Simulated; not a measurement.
## Random alloy of the tetragonal HfO2-TiO2 line, x = 0.3125 (96 atoms): a reference run and its variants

The cell holds 96 atoms: 22 Hf, 64 O and 10 Ti. Its edges and angles: a = 9.995 Å, b = 9.995 Å, c = 10.296 Å, α = 90.0°, β = 90.0°, γ = 90.0°. It derives from HfO2 (tetragonal HfO2-TiO2) and TiO2, repeated 2×2×2. Tetragonal HfO2-TiO2: 96 atoms, 10 of 32 Hf sites given to Ti at random, cell and internal coordinates interpolated linearly between the end members (Vegard's rule); not relaxed, displaced by a Gaussian of 0.02 Å. Lattice constants are starting values near those of PBE.

Geometry: as built.

Reference run: Kohn-Sham DFT, PBE, PAW (set soft_2), plane waves, cutoff 420 eV, Γ point, gaussian smearing of 0.05 eV.

* r.m.s. force component: 0.6968 eV/Å
* pressure: 3.539 GPa
* gap (highest filled to lowest empty level): 2.103 eV
* SCF cycles: 11
* time: 12 s on 4 threads of AMD EPYC 9B45 (Zen 5), shared host

**Question.** The same geometry is run again with each of these changes. How far do the results move, and how long does each run take?
- functional HSE06
- functional r2SCAN (500 eV)
- functional LDA
- functional PBEsol
- scf.eigensolver.kind = "davidson"

Each row is set against the plane-wave reference (Kohn-Sham DFT, PBE, PAW (set soft_2), plane waves; r.m.s. force component 0.697 eV/Å). Energies are set beside the reference only for runs with its functional, potentials and electron count. Times are for 4 threads of AMD EPYC 9B45 (Zen 5), shared host. The reference's time includes grids, which some other runs skip.

```
                              run  Δ force, r.m.s. (meV/Å)  share of r.m.s. force (%)  Δ energy (meV/atom)  Δ pressure (GPa)  Δ gap (eV)  cycles   time  host memory (GiB)
                        reference                        -                          -                    -                 -           -      11   12 s                2.0
                 functional HSE06                     81.4                       11.7                    -             -7.07        1.50      30  4 min                5.0
       functional r2SCAN (500 eV)                     40.2                       5.77                    -             -5.94       0.331      12   24 s                3.6
                   functional LDA                     69.3                       9.94                    -             -14.3     -0.0705      13   12 s                1.9
                functional PBEsol                     33.6                       4.82                    -             -7.82     -0.0234      12   14 s                2.0
scf.eigensolver.kind = "davidson"                    0.011                     0.0015                    0                 0           0      11   21 s                2.5
```

Among the changes of functional, dispersion, potentials or spin set against this reference, functional HSE06 moves the forces most, by 81 meV/Å r.m.s. (12 %). The setting scf.eigensolver.kind = "davidson" changes forces by 0.011 meV/Å r.m.s. The gap changes by +1.50 eV with HSE06. 

[Logs are printed without paths, hosts, clocks, repeated set-up lines and the standing remarks that a program may print on its own settings, such as how far it seeks lower states.]

[Hosts, paths, dates, database ids (printed as entryN), source tags and the programs' standing remarks are cut or masked in the printed files.]
